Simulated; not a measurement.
# Simulated STM of Ni monolayer on Al(100), started ferromagnetic, part 5 of 5

Aim: Tersoff-Hamann images and vacuum spectra of Ni monolayer on Al(100), started ferromagnetic.

Plane-wave DFT, PBE, built-in PAW (the session's first sound run).

So far, work function, upper face (eV): step 2 (relaxation, PBE) 4.27; step 3 (images and spectra, PBE) 4.24; step 4 (another functional: hamiltonian.xc = "lda") 4.60.

## (5) Another functional: hamiltonian.xc = "rpbe"

This step: plane-wave DFT, RPBE, built-in PAW; Tersoff-Hamann images, but for the change named below.

The geometry is kept and the functional is RPBE; other changes against the main runs: but for the change named below files.

Contents of input.yaml:

```yaml
crystal:
  lattice:
    - [4.05, 0.0, 0.0]
    - [0.0, 4.05, 0.0]
    - [0.0, 0.0, 25.1]
  atoms:
    - { symbol: Al, position: [0.0, 0.0, 0.3386454183] }
    - { symbol: Al, position: [0.5, 0.5, 0.3386454183] }
    - { symbol: Al, position: [0.0, 0.5, 0.4193227092] }
    - { symbol: Al, position: [0.5, 0.0, 0.4193227092] }
    - { symbol: Al, position: [0.0, 0.0, 0.5023259436] }
    - { symbol: Al, position: [0.5, 0.5, 0.5023259436] }
    - { symbol: Al, position: [0.0, 0.5, 0.5855510615] }
    - { symbol: Al, position: [0.5, 0.0, 0.5855510615] }
    - { symbol: Ni, position: [0.0, 0.0, 0.6367316448], spin: 3.0 }
    - { symbol: Ni, position: [0.5, 0.5, 0.6367316448], spin: 3.0 }
magnetization:
  spin_polarized: true
kpoints:
  mp_grid: { grid: [16, 16, 1] }
hamiltonian:
  xc: rpbe
scf:
  occupations: { method: fermi_dirac, width: 0.05 }
  convergence: { dr2_threshold: 1.0e-09 }
  n_extra_bands: 22
efield:
  axis: 3
  dipole_correction: true
  ramp_position: 0.97
  ramp_width: 0.06
output:
  band_densities: [{ e_range: [-1.0, 0] }, { e_range: [0, 1.0] }]
  write_potential: true
  write_density: true
  volumetric_format: npy
```

Started as:

```sh
> dft run input.yaml --threads 4 --pin off --max-ram 6144MiB --backend cpu --events-out ev --progress --plain --runs-dir out
```

Numbers of over 12 decimals in the logs are rounded to 6 here.

The log of the run:

```text
[...]
Crystal: 10 atoms, lattice volume = 411.703 Å³
Basis set: ecut = 420 eV, 8099 PW (Γ)
Bands: 52, of which v1, the nominal top of the filled ones, is band 30 counted from 1 (29 counted from 0)
Symmetry: 16 space group operations
k-points: 45 of 256
[...]
Starting moments: Σ|m| = 6 μB on 2 of 10 sites
[...]
SCF iter   1: F=—  HF=-16010.474201 eV  |F-HF|=—  |Δ(HF+E_count)|=         —  Δρ=6.06e-2 (↑4.61e-2 ↓6.06e-2)  dr2=1.81e1  dr2_m=1.02e1  M=0.595 μB ∫|m|=0.892 μB  β_m=0.35  ethr=3.10e-3  p=-0.000 e·Å  D=-4.88e-7 V/Å  ΔV_dip=0.00 eV  dr2_dipole=3.32e0  V_vac-E_F(+/−)=6.69/6.69 eV  ⟨swp⟩=9.3  Hψ=26169  notcnv=0  defer=366
[...]
SCF iter  13: F=-16011.726169 eV  HF=-16011.726169 eV  |F-HF|=3.46e-11  |Δ(HF+E_count)|=   1.47e-9  Δρ=8.17e-8 (↑8.17e-8 ↓4.53e-8)  dr2=5.50e-11  dr2_m=1.20e-11  M=-0.000 μB ∫|m|=0.000 μB  ethr=1.00e-12  p=0.012 e·Å  D=5.44e-3 V/Å  ΔV_dip=-0.14 eV  dr2_dipole=2.27e-11  V_vac-E_F(+/−)=4.06/4.20 eV  ⟨swp⟩=19.7  Hψ=30687  notcnv=0
SCF 1 converged in 13 iterations: F = -16011.726169 eV  dr2 = 5.50e-11
[...]
SCF converged after 13 iterations
Magnetization: -0.0000 μB (30.0000 up, 30.0000 down)
Absolute magnetization: 0.0000 μB (∫|ρ↑−ρ↓|, with the PAW one-centre terms)
[...]
Per-site moments (μB) at R_I (Å): [(-6.663237269210346e-7, 1.181310), (-6.663237269210347e-7, 1.181310), (-2.538211675450473e-7, 1.181310), (-2.5382116754504736e-7, 1.181310), (-1.4861074664369108e-7, 1.181310), (-1.4861074664369103e-7, 1.181310), (6.758754449515398e-8, 0.989218), (6.758754449515395e-8, 0.989218), (1.7083710189707e-6, 0.989218), (1.7083710189707e-6, 0.989218)]
Free energy (F): -16011.726169 eV
[...]
Internal energy: -16011.688085 eV  (E = F + TS)
E sigma→0 (E₀):  -16011.707127 eV
Entropy (-TS):   -0.038085 eV (-3.808 meV/atom)
Fermi energy:    0.969804 eV
Dipole field:    D = 0.005445 V/Å  (p = 0.012388 e·Å, saw-weighted, corrected)
Work function:   Φ+ = 4.0592 eV   Φ− = 4.1958 eV
[...]
--- Band table (eV; the first three rows and the last of 90) ---
  k-point 0 ↑: bands = [... 26 lower, 0.2905, 0.2905, 0.5460, 0.9354, 1.4773, 1.5028, 1.7461, 1.7461, ... 18 higher]
  k-point 1 ↑: bands = [... 26 lower, 0.3064, 0.5122, 0.6830, 0.9867, 1.3225, 1.6092, 1.8003, 1.9927, ... 18 higher]
  k-point 2 ↑: bands = [... 26 lower, 0.3022, 0.4825, 0.7864, 1.1312, 1.5479, 1.8249, 1.9461, 2.4617, ... 18 higher]
  k-point 44 ↓: bands = [... 26 lower, -0.0705, -0.0705, 0.0827, 0.0827, 0.1099, 0.1099, 1.0686, 1.0686, ... 18 higher]
--- Band densities, each state counted as filled ---
  window                                       electrons  max residual (eV)  cut levels
  e_range: [-1, 0]                   3.152344 + 3.152344             3.7e-6           0
  e_range: [0, 1]                    2.445312 + 2.445312             4.9e-4           0
```

Wall time 69 s (4 threads of Arm Neoverse V2, shared host); peak memory 2.2 GiB; 4.5 min of CPU time.

This step gave:

```
energy at zero smearing        : -16011.7071 eV
work function, upper face      : 4.059 eV
work function, lower face      : 4.196 eV
dipole along the normal        : 0.01239 e·Å
decay constant at -1 V         : 1.225 Å⁻¹
decay constant at +1 V         : 0.9554 Å⁻¹
step between the vacuum levels : -0.1367 eV
```

Tip height over the top atom over a1 and a2. Constant current at the density 5.073e-04 e/Å^3, sample bias -1 V.

Values in Å, 12 rows by 16 columns, each cell a mean:
```
2.63 2.61 2.58 2.54 2.48 2.42 2.37 2.33 2.32 2.34 2.39 2.45 2.51 2.56 2.60 2.62
2.59 2.58 2.55 2.52 2.48 2.44 2.41 2.39 2.38 2.39 2.42 2.46 2.50 2.54 2.57 2.58
2.52 2.51 2.50 2.49 2.48 2.47 2.47 2.47 2.47 2.47 2.47 2.48 2.48 2.50 2.51 2.52
2.44 2.44 2.45 2.47 2.49 2.51 2.53 2.55 2.55 2.54 2.52 2.50 2.48 2.46 2.45 2.44
2.35 2.37 2.41 2.45 2.50 2.55 2.58 2.60 2.61 2.60 2.57 2.53 2.48 2.43 2.39 2.36
2.31 2.33 2.38 2.45 2.51 2.56 2.60 2.63 2.63 2.62 2.59 2.54 2.48 2.42 2.36 2.32
2.32 2.34 2.39 2.45 2.51 2.56 2.60 2.62 2.63 2.61 2.58 2.54 2.48 2.42 2.37 2.33
2.38 2.39 2.42 2.46 2.50 2.54 2.57 2.58 2.59 2.58 2.55 2.52 2.48 2.44 2.41 2.39
2.47 2.47 2.47 2.48 2.48 2.50 2.51 2.52 2.52 2.51 2.50 2.49 2.48 2.47 2.47 2.47
2.55 2.54 2.52 2.50 2.48 2.46 2.45 2.44 2.44 2.44 2.45 2.47 2.49 2.51 2.53 2.55
2.61 2.60 2.57 2.53 2.48 2.43 2.39 2.36 2.35 2.37 2.41 2.45 2.50 2.55 2.58 2.60
2.63 2.62 2.59 2.54 2.48 2.42 2.36 2.32 2.31 2.33 2.38 2.45 2.51 2.56 2.60 2.63
```
Columns: a1 from 0 to 0.967; rows upwards: a2 from 0 to 0.967.

Tip height over the top atom over a1 and a2. Constant current at the density 5.073e-04 e/Å^3, sample bias -1 V, tip polarisation 0.4 along the up spin.

Values in Å, 12 rows by 16 columns, each cell a mean:
```
2.63 2.61 2.58 2.54 2.48 2.42 2.37 2.33 2.32 2.34 2.39 2.45 2.51 2.56 2.60 2.62
2.59 2.58 2.55 2.52 2.48 2.44 2.41 2.39 2.38 2.39 2.42 2.46 2.50 2.54 2.57 2.58
2.52 2.51 2.50 2.49 2.48 2.47 2.47 2.47 2.47 2.47 2.47 2.48 2.48 2.50 2.51 2.52
2.44 2.44 2.45 2.47 2.49 2.51 2.53 2.55 2.55 2.54 2.52 2.50 2.48 2.46 2.45 2.44
2.35 2.37 2.41 2.45 2.50 2.55 2.58 2.60 2.61 2.60 2.57 2.53 2.48 2.43 2.39 2.36
2.31 2.33 2.38 2.45 2.51 2.56 2.60 2.63 2.63 2.62 2.59 2.54 2.48 2.42 2.36 2.32
2.32 2.34 2.39 2.45 2.51 2.56 2.60 2.62 2.63 2.61 2.58 2.54 2.48 2.42 2.37 2.33
2.38 2.39 2.42 2.46 2.50 2.54 2.57 2.58 2.59 2.58 2.55 2.52 2.48 2.44 2.41 2.39
2.47 2.47 2.47 2.48 2.48 2.50 2.51 2.52 2.52 2.51 2.50 2.49 2.48 2.47 2.47 2.47
2.55 2.54 2.52 2.50 2.48 2.46 2.45 2.44 2.44 2.44 2.45 2.47 2.49 2.51 2.53 2.55
2.61 2.60 2.57 2.53 2.48 2.43 2.39 2.36 2.35 2.37 2.41 2.45 2.50 2.55 2.58 2.60
2.63 2.62 2.59 2.54 2.48 2.42 2.36 2.32 2.31 2.33 2.38 2.45 2.51 2.56 2.60 2.63
```
Columns: a1 from 0 to 0.967; rows upwards: a2 from 0 to 0.967.

Tip height over the top atom over a1 and a2. Constant current at the density 2.334e-03 e/Å^3, sample bias +1 V.

Values in Å, 12 rows by 16 columns, each cell a mean:
```
2.58 2.57 2.55 2.52 2.49 2.46 2.43 2.41 2.41 2.42 2.44 2.47 2.51 2.54 2.56 2.57
2.55 2.55 2.53 2.51 2.49 2.47 2.45 2.44 2.44 2.45 2.46 2.48 2.50 2.52 2.54 2.55
2.51 2.51 2.50 2.50 2.49 2.49 2.49 2.49 2.49 2.49 2.49 2.49 2.49 2.50 2.51 2.51
2.47 2.47 2.48 2.49 2.50 2.51 2.52 2.53 2.53 2.53 2.52 2.50 2.49 2.48 2.47 2.47
2.42 2.43 2.45 2.48 2.50 2.53 2.55 2.56 2.56 2.56 2.54 2.52 2.49 2.46 2.44 2.43
2.40 2.41 2.44 2.47 2.51 2.54 2.56 2.58 2.58 2.57 2.55 2.52 2.49 2.46 2.43 2.41
2.41 2.42 2.44 2.47 2.51 2.54 2.56 2.57 2.58 2.57 2.55 2.52 2.49 2.46 2.43 2.41
2.44 2.45 2.46 2.48 2.50 2.52 2.54 2.55 2.55 2.55 2.53 2.51 2.49 2.47 2.45 2.44
2.49 2.49 2.49 2.49 2.49 2.50 2.51 2.51 2.51 2.51 2.50 2.50 2.49 2.49 2.49 2.49
2.53 2.53 2.52 2.50 2.49 2.48 2.47 2.47 2.47 2.47 2.48 2.49 2.50 2.51 2.52 2.53
2.56 2.56 2.54 2.52 2.49 2.46 2.44 2.43 2.42 2.43 2.45 2.48 2.50 2.53 2.55 2.56
2.58 2.57 2.55 2.52 2.49 2.46 2.43 2.41 2.40 2.41 2.44 2.47 2.51 2.54 2.56 2.58
```
Columns: a1 from 0 to 0.967; rows upwards: a2 from 0 to 0.967.

Tip height over the top atom over a1 and a2. Constant current at the density 2.334e-03 e/Å^3, sample bias +1 V, tip polarisation 0.4 along the up spin.

Ten even steps from '_' (2.40 Å) to '@' (2.58 Å), each cell a mean:
```
@@@@@@@@%%##**++==--::::..__________..::::--==++**##%%@@@@@@
@@@@@@%%%%##**++====--::....______....::--====++**##%%%%@@@@
%%%%%%%%####**++====--::::::......::::::--====++**####%%%%%%
########****++++======------------------======++++****######
********++++++++++==========================++++++++++******
==============++++++++++++++++++++++++++++++++++============
----------======++++******##########******++++======--------
::::::::----====++****####%%%%%%%%%%####****++====----::::::
........::--====++**##%%%%%%@@@@@@%%%%%%##**++====--::......
______..::::--==++**##%%%%@@@@@@@@@@%%%%##**++==--::::..____
______....::--==++**##%%@@@@@@@@@@@@@@%%##**++==--::....____
______..::::--==++**##%%@@@@@@@@@@@@@@%%##**++==--::::..____
____....::--====++**##%%%%@@@@@@@@@@%%%%##**++====--::....__
....::::::--====++**####%%%%%%%%%%%%%%####**++====--::::::..
----------======++++****##############****++++======--------
==============++++++++++**************++++++++++============
++++++++++++++++++==========================++++++++++++++++
######******++++======------------------======++++******####
%%%%%%####****++====----::::::::::::::----====++****####%%%%
@@@@%%%%%%##**++====--::..............::--====++**##%%%%%%@@
@@@@@@%%%%##**++==--::::..__________..::::--==++**##%%%%@@@@
@@@@@@@@%%##**++==--::....__________....::--==++**##%%@@@@@@
```
Columns: a1 from 0 to 0.967; rows upwards: a2 from 0 to 0.967.

The work function comes to 4.06 eV, -0.18 eV from the first level.

## (6) A changed input

This step: plane-wave DFT, PBE, built-in PAW; Tersoff-Hamann images.

A run with a changed input: it repeats the earlier run that gave the images with kpoints.mp_grid.grid from [16, 16, 1] to [4, 4, 1]; its output block differs too.

Changes to input.yaml since step 5:

```diff
@@ -19,5 +19,5 @@
 kpoints:
-  mp_grid: { grid: [16, 16, 1] }
+  mp_grid: { grid: [4, 4, 1] }
 hamiltonian:
-  xc: rpbe
+  xc: pbe
 scf:
```

The log of the run:

```text
[...]
Crystal: 10 atoms, lattice volume = 411.703 Å³
Basis set: ecut = 420 eV, 8099 PW (Γ)
Bands: 52, of which v1, the nominal top of the filled ones, is band 30 counted from 1 (29 counted from 0)
Symmetry: 16 space group operations
k-points: 6 of 16
[...]
Starting moments: Σ|m| = 6 μB on 2 of 10 sites
[...]
SCF iter   1: F=—  HF=-15976.736581 eV  |F-HF|=—  |Δ(HF+E_count)|=         —  Δρ=6.01e-2 (↑4.96e-2 ↓6.01e-2)  dr2=1.87e1  dr2_m=1.09e1  M=0.579 μB ∫|m|=0.817 μB  β_m=0.35  ethr=3.10e-3  p=-0.000 e·Å  D=-4.88e-7 V/Å  ΔV_dip=0.00 eV  dr2_dipole=2.70e0  V_vac-E_F(+/−)=6.81/6.81 eV  ⟨swp⟩=8.8  Hψ=3326  notcnv=0  defer=46
[...]
SCF iter  15: F=-15977.598736 eV  HF=-15977.598736 eV  |F-HF|=1.02e-9  |Δ(HF+E_count)|=  4.66e-10  Δρ=2.36e-7 (↑2.13e-7 ↓2.36e-7)  dr2=9.43e-10  dr2_m=6.11e-12  M=0.000 μB ∫|m|=0.000 μB  ethr=1.00e-12  p=-0.007 e·Å  D=-3.04e-3 V/Å  ΔV_dip=0.08 eV  dr2_dipole=1.48e-10  V_vac-E_F(+/−)=4.30/4.22 eV  ⟨swp⟩=24.3  Hψ=4039  notcnv=0
SCF 1 converged in 15 iterations: F = -15977.598736 eV  dr2 = 9.43e-10
[...]
SCF converged after 15 iterations
Magnetization: 0.0000 μB (30.0000 up, 30.0000 down)
Absolute magnetization: 0.0000 μB (∫|ρ↑−ρ↓|, with the PAW one-centre terms)
[...]
Per-site moments (μB) at R_I (Å): [(3.0378948476321346e-6, 1.181310), (3.0378948476321346e-6, 1.181310), (3.7053922791059644e-6, 1.181310), (3.7053922791059644e-6, 1.181310), (2.1990093047880175e-6, 1.181310), (2.1990093047880175e-6, 1.181310), (3.654272447513175e-7, 0.989218), (3.654272447513176e-7, 0.989218), (1.2296550666890665e-6, 0.989218), (1.2296550666890667e-6, 0.989218)]
Free energy (F): -15977.598736 eV
[...]
Internal energy: -15977.528874 eV  (E = F + TS)
E sigma→0 (E₀):  -15977.563805 eV
Entropy (-TS):   -0.069861 eV (-6.986 meV/atom)
Fermi energy:    0.838092 eV
Dipole field:    D = -0.003027 V/Å  (p = -0.006888 e·Å, saw-weighted, corrected)
Work function:   Φ+ = 4.2996 eV   Φ− = 4.2236 eV
[...]
--- Band table (eV; the first three rows and the last of 12) ---
  k-point 0 ↑: bands = [... 26 lower, 0.1821, 0.1821, 0.2801, 0.7742, 1.3282, 1.3812, 1.5966, 1.5966, ... 18 higher]
  k-point 1 ↑: bands = [... 26 lower, -0.1259, 0.4309, 0.6642, 0.8781, 1.4721, 1.9020, 2.2735, 2.8919, ... 18 higher]
  k-point 2 ↑: bands = [... 26 lower, 0.5405, 0.5405, 0.7870, 0.7870, 2.0376, 2.0376, 2.1122, 2.1122, ... 18 higher]
  k-point 5 ↓: bands = [... 26 lower, -0.3113, -0.3113, -0.0814, -0.0814, -0.0546, -0.0546, 0.8737, 0.8737, ... 18 higher]
--- Band densities, each state counted as filled ---
  window                                       electrons  max residual (eV)  cut levels
  e_range: [-1, 0]                   2.937500 + 2.937500             2.6e-6           0
  e_range: [0, 1]                    2.625000 + 2.625000             3.9e-4           0
```

Run time: 9.5 s. Hardware: 4 threads; peak memory 0.89 GiB.

| quantity | this run | earlier run | difference |
| --- | --- | --- | --- |
| work function, upper face (eV) | 4.300 | 4.242 | 0.057 |
| work function, lower face (eV) | 4.224 | 4.263 | -0.039 |
| dipole along the normal (e·Å) | -0.006888 | 0.001858 | -0.0087 |
| decay constant at -1 V (Å⁻¹) | 1.057 | 1.256 | -0.20 |
| corrugation at -1 V, setpoint from 2.5 Å (Å) | 0.2471 | 0.3223 | -0.075 |
| corrugation at -1 V, setpoint from 2.5 Å, polarised tip (Å) | 0.2471 | 0.3223 | -0.075 |
| decay constant at +1 V (Å⁻¹) | 1.000 | 0.9896 | 0.011 |
| corrugation at +1 V, setpoint from 2.5 Å (Å) | 0.1731 | 0.1676 | 0.0055 |

What moves beyond 0.01 in its unit (for the dipole 0.5 % and 5e-5 e·Å, for corrugations under 0.1 Å a tenth of their size): dipole along the normal (-0.00875 e·Å), decay constant at -1 V (-0.199 Å⁻¹), corrugation at -1 V, setpoint from 2.5 Å (-0.0753 Å), corrugation at -1 V, setpoint from 2.5 Å, polarised tip (-0.0753 Å) and work function, upper face (+0.0572 eV), among others.

The change shows in the results, which are not taken further.

## (7) Summary of results

```json
{
 "work function": "4.24 eV",
 "filled states, sample bias -0.3 V, setpoint the mean density at 2.5 Å": "corrugation 0.29 Å, highest over Ni",
 "filled states, sample bias -0.3 V, setpoint the mean density at 4 Å": "corrugation 0.072 Å, highest over Ni",
 "filled states, sample bias -1 V, setpoint the mean density at 2.5 Å": "corrugation 0.32 Å, highest over Ni",
 "filled states, sample bias -1 V, setpoint the mean density at 4 Å": "corrugation 0.085 Å, highest over Ni",
 "filled states, sample bias -2 V, setpoint the mean density at 2.5 Å": "corrugation 0.19 Å, highest over Ni",
 "filled states, sample bias -2 V, setpoint the mean density at 4 Å": "corrugation 0.037 Å, highest over Ni",
 "empty states, sample bias +0.3 V, setpoint the mean density at 2.5 Å": "corrugation 0.17 Å, highest over Ni",
 "empty states, sample bias +0.3 V, setpoint the mean density at 4 Å": "corrugation 0.024 Å, highest over Ni",
 "empty states, sample bias +1 V, setpoint the mean density at 2.5 Å": "corrugation 0.17 Å, highest over Ni",
 "empty states, sample bias +1 V, setpoint the mean density at 4 Å": "corrugation 0.025 Å, highest over Ni",
 "empty states, sample bias +2 V, setpoint the mean density at 2.5 Å": "corrugation 0.21 Å, highest over Ni",
 "empty states, sample bias +2 V, setpoint the mean density at 4 Å": "corrugation 0.040 Å, highest over Ni"
}
```

What this shows: The bright spots lie over Ni in the filled states and over Ni in the empty states, with corrugations from 0.024 to 0.32 Å. Between 3 and 5 Å the density falls as exp(−2κz) with κ from 0.99 to 1.27 Å⁻¹, so the current drops by a factor of 7.2 to 13 per ångström. The Tersoff-Hamann model takes an s-wave tip and leaves out forces between tip and sample. Images nearer than 3 Å are at the edge of what it can describe. The in-plane cell was held at the value typed in, not relaxed. The magnetic order is the one reached from the typed start; other orders were not compared.

[Logs are printed without paths, hosts, clocks, repeated set-up lines and the standing remarks that a program may print on its own settings, such as how far it seeks lower states.]

[Hosts, paths, dates, database ids (printed as entryN), source tags and the programs' standing remarks are cut or masked in the printed files.]
